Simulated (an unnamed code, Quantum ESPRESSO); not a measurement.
# Zr(0001), 4 layers: capacitance across a vacuum gap, part 3 of 6

Aim: potential against charge for Zr(0001), 4 layers facing a metal electrode, and the capacitance that follows.

Quantum ESPRESSO 7.5; plane-wave DFT, PBE, GBRV ultrasoft pseudopotentials; geometry by the unnamed code with PAW datasets.

So far. Step 3 (SCF with pw.x: charge -0.0271 e): Gauss's law asks for a slope of 180.95 q/A = -0.543 eV/Å in the gap; the run gives -0.541. Step 4 (Ground state: charge -0.0136 e): The electrode's potential over the Fermi level goes from 1.724 to 2.919 eV, the far face's from 4.166 to 4.164 eV.

### Step 5. Ground state

File q2.in:

```
&control
  prefix = 'q2'
  outdir = './out'
  pseudo_dir = './pseudo'
  calculation = 'scf'
  tprnfor = .true.
/
&system
  ibrav = 0
  nat = 4
  ntyp = 1
  ecutwfc = 40
  ecutrho = 200
  occupations = 'smearing'
  smearing = 'mv'
  degauss = 0.02
  assume_isolated = 'esm'
  esm_bc = 'bc3'
  tot_charge = 0.0
/
&electrons
  conv_thr = 1e-08
  mixing_beta = 0.4
  electron_maxstep = 120
  mixing_mode = 'local-TF'
  startingpot = 'file'
/
ATOMIC_SPECIES
  Zr  91.2240  zr_pbe_v1.uspp.F.UPF
CELL_PARAMETERS angstrom
  3.22999999998630 0.00000000000000 0.00000000000000
  1.61499999999315 2.79726205421187 0.00000000000000
  0.00000000000000 0.00000000000000 22.71808500000000
ATOMIC_POSITIONS crystal
  Zr  0.666666666667 0.666666666667 -0.147117798067
  Zr  0.000000000000 0.000000000000 -0.033873437967
  Zr  0.666666666667 0.666666666667 0.083686815655
  Zr  -0.000000000000 -0.000000000000 0.191135592701
K_POINTS automatic
  12 12 1 0 0 0
```

Run with:

```bash
$ cp -r out/q1.save out/q2.save
$ OMP_NUM_THREADS=1 mpirun -n 4 pw.x -nk 4 -in q2.in > q2.out
```

The program printed:

```text
[banner, memory and clock lines left out]
Program PWSCF v.7.5 starts
[...]
Message from routine setup:
[...]
number of electrons       =        48.00
     number of Kohn-Sham states=           29
     kinetic-energy cutoff     =      40.0000  Ry
     charge density cutoff     =     200.0000  Ry
[...]
number of k points=    19  Marzari-Vanderbilt smearing, width (Ry)=  0.0200
[...]
Dense  grid:    66235 G-vectors     FFT dimensions: (  27,  27, 200)
[...]
The initial density is read from file :
[...]
negative rho (up, down):  2.406E-01 0.000E+00
     Starting wfcs are   52 randomized atomic wfcs
[...]
negative rho (up, down):  2.414E-01 0.000E+00
[...]
estimated scf accuracy    <       4.25323501 Ry
[...]
negative rho (up, down):  2.410E-01 0.000E+00
[...]
estimated scf accuracy    <       0.11400240 Ry
[...]
negative rho (up, down):  2.407E-01 0.000E+00
[...]
estimated scf accuracy    <       0.03130179 Ry
[...]
negative rho (up, down):  2.404E-01 0.000E+00
[...]
estimated scf accuracy    <       0.02184266 Ry
[...]
negative rho (up, down):  2.404E-01 0.000E+00
[...]
estimated scf accuracy    <       0.02010632 Ry
[...]
negative rho (up, down):  2.403E-01 0.000E+00
[...]
estimated scf accuracy    <       0.00373092 Ry
[...]
negative rho (up, down):  2.404E-01 0.000E+00
[...]
estimated scf accuracy    <       0.01157712 Ry
[...]
negative rho (up, down):  2.404E-01 0.000E+00
[...]
estimated scf accuracy    <       0.01636260 Ry
[...]
negative rho (up, down):  2.404E-01 0.000E+00
[...]
estimated scf accuracy    <       0.00126810 Ry
[...]
negative rho (up, down):  2.404E-01 0.000E+00
[...]
estimated scf accuracy    <       0.00006592 Ry
[...]
negative rho (up, down):  2.404E-01 0.000E+00
[...]
estimated scf accuracy    <       0.00179301 Ry
[...]
negative rho (up, down):  2.405E-01 0.000E+00
[...]
estimated scf accuracy    <       0.00151481 Ry
[...]
negative rho (up, down):  2.405E-01 0.000E+00
[...]
estimated scf accuracy    <       0.00110095 Ry
[...]
negative rho (up, down):  2.405E-01 0.000E+00
[...]
estimated scf accuracy    <       0.00206998 Ry
[...]
negative rho (up, down):  2.405E-01 0.000E+00
[...]
estimated scf accuracy    <       0.00005042 Ry
[...]
negative rho (up, down):  2.406E-01 0.000E+00
[...]
estimated scf accuracy    <       0.00001861 Ry
[...]
negative rho (up, down):  2.406E-01 0.000E+00
[...]
estimated scf accuracy    <       0.00001492 Ry
[...]
negative rho (up, down):  2.406E-01 0.000E+00
[...]
estimated scf accuracy    <       0.00000634 Ry
[...]
negative rho (up, down):  2.406E-01 0.000E+00
[...]
estimated scf accuracy    <       0.00000255 Ry
[...]
negative rho (up, down):  2.406E-01 0.000E+00
[...]
estimated scf accuracy    <       0.00000252 Ry
[...]
negative rho (up, down):  2.406E-01 0.000E+00
[...]
estimated scf accuracy    <       0.00000138 Ry
[...]
negative rho (up, down):  2.406E-01 0.000E+00
[...]
estimated scf accuracy    <       0.00000075 Ry
[...]
negative rho (up, down):  2.406E-01 0.000E+00
[...]
estimated scf accuracy    <       0.00000065 Ry
[...]
negative rho (up, down):  2.406E-01 0.000E+00
[...]
estimated scf accuracy    <       0.00000040 Ry
[...]
negative rho (up, down):  2.406E-01 0.000E+00
[...]
estimated scf accuracy    <       0.00000257 Ry
[...]
negative rho (up, down):  2.406E-01 0.000E+00
[...]
estimated scf accuracy    <       0.00000166 Ry
[...]
negative rho (up, down):  2.406E-01 0.000E+00
[...]
estimated scf accuracy    <       0.00000136 Ry
[...]
negative rho (up, down):  2.406E-01 0.000E+00
[...]
estimated scf accuracy    <       0.00000090 Ry
[...]
negative rho (up, down):  2.406E-01 0.000E+00
[...]
estimated scf accuracy    <       0.00000025 Ry
[...]
negative rho (up, down):  2.406E-01 0.000E+00
[...]
estimated scf accuracy    <       0.00000015 Ry
[...]
negative rho (up, down):  2.406E-01 0.000E+00
[...]
estimated scf accuracy    <       0.00000003 Ry
[...]
negative rho (up, down):  2.406E-01 0.000E+00
[...]
estimated scf accuracy    <       0.00000001 Ry
[...]
negative rho (up, down):  2.406E-01 0.000E+00
[...]
the Fermi energy is    -4.1617 ev
!    total energy              =    -396.47530087 Ry
     estimated scf accuracy    <          8.8E-09 Ry
     smearing contrib. (-TS)   =      -0.00325314 Ry
     internal energy E=F+TS    =    -396.47204773 Ry
[...]
one-electron contribution =  -31089.33346510 Ry
     hartree contribution      =   15530.80785972 Ry
     xc contribution           =     -70.88805311 Ry
     ewald contribution        =   15232.94161076 Ry
     convergence has been achieved in  33 iterations
     negative rho (up, down):  2.406E-01 0.000E+00
[...]
Total force =     0.027509     Total SCF correction =     0.000634
[...]
```

Numbers from this step:

| Property | Result |
| --- | --- |
| Fermi energy | -4.162 eV |
| vacuum line at the lower end of the cell, over the Fermi level | 4.173 eV |
| slope of the potential above | 8.06e-5 eV/Å |
| vacuum line at the upper end of the cell, over the Fermi level | 4.162 eV |

The run needed 33 iterations to bring the estimated error under 1e-08 Ry.

The electrode's potential over the Fermi level goes from 2.919 to 4.162 eV, the far face's from 4.164 to 4.173 eV.

### Step 6. Self-consistent run: charge 0.0136 e

q3.in, as its differences from the input of step 5:

```diff
@@ -1,3 +1,3 @@
 &control
-  prefix = 'q2'
+  prefix = 'q3'
   outdir = './out'
@@ -18,3 +18,3 @@
   esm_bc = 'bc3'
-  tot_charge = 0.0
+  tot_charge = 0.0136
 /
```

Run with:

```bash
$ cp -r out/q2.save out/q3.save
$ OMP_NUM_THREADS=1 mpirun -n 4 pw.x -nk 4 -in q3.in > q3.out
```

The program printed:

```text
[banner, memory and clock lines left out]
Program PWSCF v.7.5 starts
[...]
Message from routine setup:
[...]
number of electrons       =        47.99
     number of Kohn-Sham states=           29
     kinetic-energy cutoff     =      40.0000  Ry
     charge density cutoff     =     200.0000  Ry
[...]
number of k points=    19  Marzari-Vanderbilt smearing, width (Ry)=  0.0200
[...]
Dense  grid:    66235 G-vectors     FFT dimensions: (  27,  27, 200)
[...]
The initial density is read from file :
[...]
negative rho (up, down):  2.406E-01 0.000E+00
     Starting wfcs are   52 randomized atomic wfcs
[...]
negative rho (up, down):  2.413E-01 0.000E+00
[...]
estimated scf accuracy    <       4.14292921 Ry
[...]
negative rho (up, down):  2.410E-01 0.000E+00
[...]
estimated scf accuracy    <       0.10925645 Ry
[...]
negative rho (up, down):  2.407E-01 0.000E+00
[...]
estimated scf accuracy    <       0.02924853 Ry
[...]
negative rho (up, down):  2.404E-01 0.000E+00
[...]
estimated scf accuracy    <       0.02054843 Ry
[...]
negative rho (up, down):  2.404E-01 0.000E+00
[...]
estimated scf accuracy    <       0.02108263 Ry
[...]
negative rho (up, down):  2.403E-01 0.000E+00
[...]
estimated scf accuracy    <       0.00354602 Ry
[...]
negative rho (up, down):  2.403E-01 0.000E+00
[...]
estimated scf accuracy    <       0.01138153 Ry
[...]
negative rho (up, down):  2.404E-01 0.000E+00
[...]
estimated scf accuracy    <       0.01563455 Ry
[...]
negative rho (up, down):  2.404E-01 0.000E+00
[...]
estimated scf accuracy    <       0.00070140 Ry
[...]
negative rho (up, down):  2.404E-01 0.000E+00
[...]
estimated scf accuracy    <       0.00012062 Ry
[...]
negative rho (up, down):  2.404E-01 0.000E+00
[...]
estimated scf accuracy    <       0.00064580 Ry
[...]
negative rho (up, down):  2.404E-01 0.000E+00
[...]
estimated scf accuracy    <       0.00114531 Ry
[...]
negative rho (up, down):  2.405E-01 0.000E+00
[...]
estimated scf accuracy    <       0.00012411 Ry
[...]
negative rho (up, down):  2.405E-01 0.000E+00
[...]
estimated scf accuracy    <       0.00132282 Ry
[...]
negative rho (up, down):  2.406E-01 0.000E+00
[...]
estimated scf accuracy    <       0.00062595 Ry
[...]
negative rho (up, down):  2.406E-01 0.000E+00
[...]
estimated scf accuracy    <       0.00001443 Ry
[...]
negative rho (up, down):  2.406E-01 0.000E+00
[...]
estimated scf accuracy    <       0.00000763 Ry
[...]
negative rho (up, down):  2.406E-01 0.000E+00
[...]
estimated scf accuracy    <       0.00001599 Ry
[...]
negative rho (up, down):  2.406E-01 0.000E+00
[...]
estimated scf accuracy    <       0.00001835 Ry
[...]
negative rho (up, down):  2.406E-01 0.000E+00
[...]
estimated scf accuracy    <       0.00001682 Ry
[...]
negative rho (up, down):  2.406E-01 0.000E+00
[...]
estimated scf accuracy    <       0.00000695 Ry
[...]
negative rho (up, down):  2.406E-01 0.000E+00
[...]
estimated scf accuracy    <       0.00000359 Ry
[...]
negative rho (up, down):  2.406E-01 0.000E+00
[...]
estimated scf accuracy    <       0.00000021 Ry
[...]
negative rho (up, down):  2.406E-01 0.000E+00
[...]
estimated scf accuracy    <       0.00000074 Ry
[...]
negative rho (up, down):  2.406E-01 0.000E+00
[...]
estimated scf accuracy    <       0.00000094 Ry
[...]
negative rho (up, down):  2.406E-01 0.000E+00
[...]
estimated scf accuracy    <       0.00000083 Ry
[...]
negative rho (up, down):  2.406E-01 0.000E+00
[...]
estimated scf accuracy    <       0.00000067 Ry
[...]
negative rho (up, down):  2.406E-01 0.000E+00
[...]
estimated scf accuracy    <       0.00000027 Ry
[...]
negative rho (up, down):  2.406E-01 0.000E+00
[...]
estimated scf accuracy    <       0.00000023 Ry
[...]
negative rho (up, down):  2.406E-01 0.000E+00
[...]
estimated scf accuracy    <       0.00000019 Ry
[...]
negative rho (up, down):  2.406E-01 0.000E+00
[...]
estimated scf accuracy    <       0.00000015 Ry
[...]
negative rho (up, down):  2.406E-01 0.000E+00
[...]
estimated scf accuracy    <       0.00000011 Ry
[...]
negative rho (up, down):  2.406E-01 0.000E+00
[...]
estimated scf accuracy    <       0.00000006 Ry
[...]
negative rho (up, down):  2.406E-01 0.000E+00
[...]
estimated scf accuracy    <       0.00000002 Ry
[...]
negative rho (up, down):  2.406E-01 0.000E+00
[...]
estimated scf accuracy    <       0.00000004 Ry
[...]
negative rho (up, down):  2.406E-01 0.000E+00
[...]
the Fermi energy is    -5.4346 ev
!    total energy              =    -396.47047586 Ry
     estimated scf accuracy    <          7.2E-09 Ry
     smearing contrib. (-TS)   =      -0.00327390 Ry
     internal energy E=F+TS    =    -396.46720196 Ry
[...]
one-electron contribution =  -31084.83326299 Ry
     hartree contribution      =   15526.30895168 Ry
     xc contribution           =     -70.88450141 Ry
     ewald contribution        =   15232.94161076 Ry
     convergence has been achieved in  36 iterations
     negative rho (up, down):  2.406E-01 0.000E+00
[...]
Total force =     0.027706     Total SCF correction =     0.000533
[...]
```

This step gave:

- Fermi energy: -5.435 eV
- vacuum line at the lower end of the cell, over the Fermi level: 4.164 eV
- slope of the potential above: 0.2718 eV/Å
- vacuum line at the upper end of the cell, over the Fermi level: 5.434 eV

The electrode's potential over the Fermi level goes from 4.162 to 5.434 eV, the far face's from 4.173 to 4.164 eV.

### Step 7. SCF with pw.x: charge 0.0271 e

q4.in, as its differences from the input of step 6:

```diff
@@ -1,3 +1,3 @@
 &control
-  prefix = 'q3'
+  prefix = 'q4'
   outdir = './out'
@@ -18,3 +18,3 @@
   esm_bc = 'bc3'
-  tot_charge = 0.0136
+  tot_charge = 0.0271
 /
```

Run with:

```bash
$ cp -r out/q3.save out/q4.save
$ OMP_NUM_THREADS=1 mpirun -n 4 pw.x -nk 4 -in q4.in > q4.out
```

The program printed:

```text
[banner, memory and clock lines left out]
Program PWSCF v.7.5 starts
[...]
Message from routine setup:
[...]
number of electrons       =        47.97
     number of Kohn-Sham states=           29
     kinetic-energy cutoff     =      40.0000  Ry
     charge density cutoff     =     200.0000  Ry
[...]
number of k points=    19  Marzari-Vanderbilt smearing, width (Ry)=  0.0200
[...]
Dense  grid:    66235 G-vectors     FFT dimensions: (  27,  27, 200)
[...]
The initial density is read from file :
[...]
negative rho (up, down):  2.406E-01 0.000E+00
     Starting wfcs are   52 randomized atomic wfcs
[...]
negative rho (up, down):  2.413E-01 0.000E+00
[...]
estimated scf accuracy    <       4.08675909 Ry
[...]
negative rho (up, down):  2.410E-01 0.000E+00
[...]
estimated scf accuracy    <       0.10523828 Ry
[...]
negative rho (up, down):  2.407E-01 0.000E+00
[...]
estimated scf accuracy    <       0.02811557 Ry
[...]
negative rho (up, down):  2.404E-01 0.000E+00
[...]
estimated scf accuracy    <       0.01946917 Ry
[...]
negative rho (up, down):  2.404E-01 0.000E+00
[...]
estimated scf accuracy    <       0.02223424 Ry
[...]
negative rho (up, down):  2.403E-01 0.000E+00
[...]
estimated scf accuracy    <       0.00332775 Ry
[...]
negative rho (up, down):  2.403E-01 0.000E+00
[...]
estimated scf accuracy    <       0.01210986 Ry
[...]
negative rho (up, down):  2.404E-01 0.000E+00
[...]
estimated scf accuracy    <       0.01695702 Ry
[...]
negative rho (up, down):  2.404E-01 0.000E+00
[...]
estimated scf accuracy    <       0.00200406 Ry
[...]
negative rho (up, down):  2.404E-01 0.000E+00
[...]
estimated scf accuracy    <       0.00006126 Ry
[...]
negative rho (up, down):  2.404E-01 0.000E+00
[...]
estimated scf accuracy    <       0.00156391 Ry
[...]
negative rho (up, down):  2.404E-01 0.000E+00
[...]
estimated scf accuracy    <       0.00207723 Ry
[...]
negative rho (up, down):  2.405E-01 0.000E+00
[...]
estimated scf accuracy    <       0.00062313 Ry
[...]
negative rho (up, down):  2.405E-01 0.000E+00
[...]
estimated scf accuracy    <       0.00101129 Ry
[...]
negative rho (up, down):  2.405E-01 0.000E+00
[...]
estimated scf accuracy    <       0.00039671 Ry
[...]
negative rho (up, down):  2.406E-01 0.000E+00
[...]
estimated scf accuracy    <       0.00000305 Ry
[...]
negative rho (up, down):  2.405E-01 0.000E+00
[...]
estimated scf accuracy    <       0.00006289 Ry
[...]
negative rho (up, down):  2.405E-01 0.000E+00
[...]
estimated scf accuracy    <       0.00005452 Ry
[...]
negative rho (up, down):  2.406E-01 0.000E+00
[...]
estimated scf accuracy    <       0.00000128 Ry
[...]
negative rho (up, down):  2.406E-01 0.000E+00
[...]
estimated scf accuracy    <       0.00000071 Ry
[...]
negative rho (up, down):  2.406E-01 0.000E+00
[...]
estimated scf accuracy    <       0.00000092 Ry
[...]
negative rho (up, down):  2.406E-01 0.000E+00
[...]
estimated scf accuracy    <       0.00000013 Ry
[...]
negative rho (up, down):  2.406E-01 0.000E+00
[...]
estimated scf accuracy    <       0.00000017 Ry
[...]
negative rho (up, down):  2.406E-01 0.000E+00
[...]
estimated scf accuracy    <       0.00000016 Ry
[...]
negative rho (up, down):  2.406E-01 0.000E+00
[...]
estimated scf accuracy    <       0.00000014 Ry
[...]
negative rho (up, down):  2.406E-01 0.000E+00
[...]
estimated scf accuracy    <       0.00000033 Ry
[...]
negative rho (up, down):  2.406E-01 0.000E+00
[...]
estimated scf accuracy    <       0.00000031 Ry
[...]
negative rho (up, down):  2.406E-01 0.000E+00
[...]
estimated scf accuracy    <       0.00000023 Ry
[...]
negative rho (up, down):  2.406E-01 0.000E+00
[...]
estimated scf accuracy    <       0.00000005 Ry
[...]
negative rho (up, down):  2.406E-01 0.000E+00
[...]
estimated scf accuracy    <       0.00000002 Ry
[...]
negative rho (up, down):  2.406E-01 0.000E+00
[...]
estimated scf accuracy    <       0.00000001 Ry
[...]
negative rho (up, down):  2.406E-01 0.000E+00
[...]
estimated scf accuracy    <       0.00000004 Ry
[...]
negative rho (up, down):  2.406E-01 0.000E+00
[...]
estimated scf accuracy    <       0.00000003 Ry
[...]
negative rho (up, down):  2.406E-01 0.000E+00
[...]
estimated scf accuracy    <       0.00000002 Ry
[...]
negative rho (up, down):  2.406E-01 0.000E+00
[...]
estimated scf accuracy    <       0.00000002 Ry
[...]
negative rho (up, down):  2.406E-01 0.000E+00
[...]
estimated scf accuracy    <       0.00000002 Ry
[...]
negative rho (up, down):  2.406E-01 0.000E+00
[...]
estimated scf accuracy    <       0.00000003 Ry
[...]
negative rho (up, down):  2.406E-01 0.000E+00
[...]
estimated scf accuracy    <       0.00000003 Ry
[...]
negative rho (up, down):  2.406E-01 0.000E+00
[...]
estimated scf accuracy    <       0.00000002 Ry
[...]
negative rho (up, down):  2.406E-01 0.000E+00
[...]
estimated scf accuracy    <       0.00000002 Ry
[...]
negative rho (up, down):  2.406E-01 0.000E+00
[...]
the Fermi energy is    -6.7251 ev
!    total energy              =    -396.46443237 Ry
     estimated scf accuracy    <          7.3E-09 Ry
     smearing contrib. (-TS)   =      -0.00328818 Ry
     internal energy E=F+TS    =    -396.46114419 Ry
[...]
one-electron contribution =  -31080.28502175 Ry
     hartree contribution      =   15521.76297924 Ry
     xc contribution           =     -70.88071243 Ry
     ewald contribution        =   15232.94161076 Ry
     convergence has been achieved in  41 iterations
     negative rho (up, down):  2.406E-01 0.000E+00
[...]
Total force =     0.027638     Total SCF correction =     0.000483
[...]
```

Numbers from this step:

| Item | Value |
| --- | --- |
| Fermi energy | -6.725 eV |
| vacuum line at the lower end of the cell, over the Fermi level | 4.168 eV |
| slope of the potential above | 0.5416 eV/Å |
| vacuum line at the upper end of the cell, over the Fermi level | 6.725 eV |

The electrode's potential over the Fermi level goes from 5.434 to 6.725 eV, the far face's from 4.164 to 4.168 eV.

(Continued in part 4 of 6.)

[Logs are printed without paths, hosts, clocks, repeated set-up lines and the standing remarks that a program may print on its own settings, such as how far it seeks lower states.]

[Hosts, paths, dates, database ids (printed as entryN), source tags and the programs' standing remarks are cut or masked in the printed files.]

[Maps of the electrostatic potential energy from the unnamed code leave out the sawtooth potential of an applied field or a dipole correction, so their vacuum need not be flat; planar profiles and work functions include it.]
